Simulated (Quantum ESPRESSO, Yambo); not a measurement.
# Excitons of GaN (honeycomb monolayer): kernels and approximations, part 4 of 4

Wanted: excitons and ε₂ of GaN (honeycomb monolayer), with cost.

Quantum ESPRESSO 7.5 and Yambo 5.3.0; PBE and many-body steps on it, plane waves. Known limits of the many-body steps: not at the basis limit; exchange with frozen shells missing; no spin-orbit coupling; bindings not settled in the k mesh.

So far. Step 15 (k mesh (12×12×1)): The lowest state lies at 2.699 eV, 1.219 eV under the direct gap. Step 16 (Empty states on the mesh, 12×12×1 mesh, 23 bands): On this mesh the gap is 2.174 eV.

### Step 18. k mesh (12×12×1) (continued)

Level of this step: Bethe-Salpeter equation on PBE with a scissors shift, plane waves, norm-conserving pseudopotentials (Yambo).

The Im polarisability of the sheet has structure finer than the step of the table below, so its rows give means over 0.2 eV, whole bins alone (the curve runs from 0 to 7 eV). Peaks (eV: height): BSE 2.70: 8.77, 3.35: 3.61, 4.30: 16.0; no electron-hole interaction 3.90: 2.23, 4.50: 3.86, 5.65: 2.30, 6.60: 10.8.

Sheet polarisability (bohr); field along x; broadening 0.1 eV; transition window only. Limits: finite bands, cutoff and mesh; exchange with frozen shells missing; no spin-orbit coupling; exciton not shown settled in the k mesh. Table of Im polarisability of the sheet by photon energy; means over each step:

```
photon energy (eV)     BSE  no electron-hole interaction
               0.2  0.0301                        0.0110
               0.4  0.0343                        0.0118
               0.6  0.0397                        0.0128
               0.8  0.0465                        0.0140
               1.0  0.0554                        0.0153
               1.2  0.0675                        0.0168
               1.4  0.0846                        0.0186
               1.6   0.110                        0.0207
               1.8   0.152                        0.0233
               2.0   0.230                        0.0265
               2.2   0.405                        0.0305
               2.4   0.982                        0.0356
               2.6    4.51                        0.0425
               2.8    5.49                        0.0523
               3.0    1.43                        0.0671
               3.2    1.60                        0.0923
               3.4    2.83                         0.144
               3.6    1.09                         0.296
               3.8    1.11                          1.16
               4.0    2.43                          1.53
               4.2    9.52                         0.724
               4.4    10.9                          2.08
               4.6    2.61                          2.44
               4.8    1.21                         0.881
               5.0   0.963                          1.22
               5.2   0.725                         0.954
               5.4    1.52                          1.89
               5.6   0.936                          1.90
               5.8   0.703                          1.16
               6.0   0.546                         0.704
               6.2   0.301                          1.13
               6.4   0.370                          3.82
               6.6   0.920                          9.59
               6.8    1.18                          6.77
```

The window of bands is narrower than in the first exciton run, so this row is not like for like with it.

### Step 19. The runs together

```
                                   run     mesh  transitions  broadening (eV)  direct gap (eV)  lowest state (eV)  binding (eV)  tallest peak (eV)  height
                              excitons    9×9×1          729              0.1            3.918              2.550         1.368               4.25    18.0
                      levels from G0W0    9×9×1          243              0.1            3.918              2.578         1.340               4.45    14.4
            triplet (no exchange term)    9×9×1          243              0.1            3.918              2.479         1.439                  -       -
                   beyond Tamm-Dancoff    9×9×1          243              0.1            3.918              2.551         1.367               4.30    14.7
                 finite momentum (q 2)    9×9×1          162              0.1                -              2.775             -                  -       -
                 finite momentum (q 3)    9×9×1          162              0.1                -              3.243             -               6.45    2.30
RPA with local fields (no direct term)    9×9×1          729              0.1            3.918                  -             -               6.70    9.19
                      k mesh (12×12×1)  12×12×1         1296              0.1            3.918              2.699         1.219               4.25    19.6
                      k mesh (12×12×1)  12×12×1          288              0.1            3.918                  -             -               4.30    16.0
```

### Step 20. What came out

```json
{"excitons": "lowest state 2.550 eV (not settled in the k mesh)", "levels from G0W0": "lowest state 2.578 eV (not settled in the k mesh)", "triplet (no exchange term)": "lowest state 2.479 eV (not settled in the k mesh)", "beyond Tamm-Dancoff": "lowest state 2.551 eV (not settled in the k mesh)", "finite momentum (q 2)": "lowest state 2.775 eV (not settled in the k mesh)", "finite momentum (q 3)": "lowest state 3.243 eV (not settled in the k mesh)", "RPA with local fields (no direct term)": "tallest peak 6.7 eV", "k mesh (12×12×1)": "tallest peak 4.3 eV"}
```

**Reading.** On the 9×9×1 mesh the lowest exciton lies at 2.550 eV, 1.368 eV below the direct gap. The binding falls with the mesh: 1.37 eV on 9×9×1 and 1.22 eV on 12×12×1. A line in one over the number of k points through the two densest ends at 1.03 eV, a rough limit. Levels from G0W0, against «excitons (9×9×1)»: the lowest state moves by +0.027 eV (keys changed: BSEBands, KfnQP_E, BEnRange, BEnSteps and the band window). Triplet (no exchange term), against «excitons (9×9×1)»: the lowest state moves by −0.072 eV (keys changed: BSEBands, BSENGexx, BEnRange, BEnSteps and the band window). Triplets are dark. Beyond Tamm-Dancoff, against «excitons (9×9×1)»: the lowest state stays within 0.01 eV (keys changed: BSEBands, BSEmod, BEnRange, BEnSteps and the band window). Finite momentum (q 2), against «excitons (9×9×1)»: the lowest state moves by +0.225 eV (keys changed: BSEBands, BSEQptR, BEnRange, BEnSteps and the band window). Finite momentum (q 3), against «excitons (9×9×1)»: the lowest state moves by +0.693 eV (keys changed: BSEBands, BSEQptR, BEnRange, BEnSteps and the band window). RPA with local fields (no direct term), against «excitons (9×9×1)»: the tallest peak goes from 4.25 eV to 6.70 eV (keys changed: BSKmod, BSSmod and BSHayTrs). k mesh (12×12×1), against «excitons (9×9×1)»: the lowest state moves by +0.148 eV (keys changed: BndsRnXs, NGsBlkXs, BSENGBlk, BEnRange, BEnSteps and the mesh). k mesh (12×12×1), against «k mesh (12×12×1)»: the tallest peak goes from 4.25 eV to 4.30 eV (keys changed: BSEBands, BSSmod, BEnRange, BEnSteps, BSHayTrs and the band window). A rigid shift treats all transitions alike. In the G0W0 table the openings from the upper filled bands to the empty bands at the same k run from +1.31 to +2.64 eV (median +2.08), where the shift is +1.41 eV, so peaks stand off by such differences. Lines within a few meV of each other can be one level split by numerical noise, or distinct levels. Screening is static and electronic alone, and only transitions inside the band window count. The norm-conserving file of at least one element keeps a d shell over frozen s and p shells of the same row. Exchange with those shells is missing from the self-energy, an error of 0.3 to 0.9 eV in cases checked, whose sign depends on which edge lies on those atoms. The many-body steps are scalar-relativistic: spin-orbit coupling is not in them.

[Paths, hosts, dates, memory and timing lines, banners, echoed tables and standing remarks are left out of the program output.]

[Logs are printed without paths, hosts, clocks, repeated set-up lines and the standing remarks that a program may print on its own settings, such as how far it seeks lower states.]

[Runs of the session that timed out or met a known fault of the program may be left out.]

[Hosts, paths, dates, database ids (printed as entryN), source tags and the programs' standing remarks are cut or masked in the printed files.]
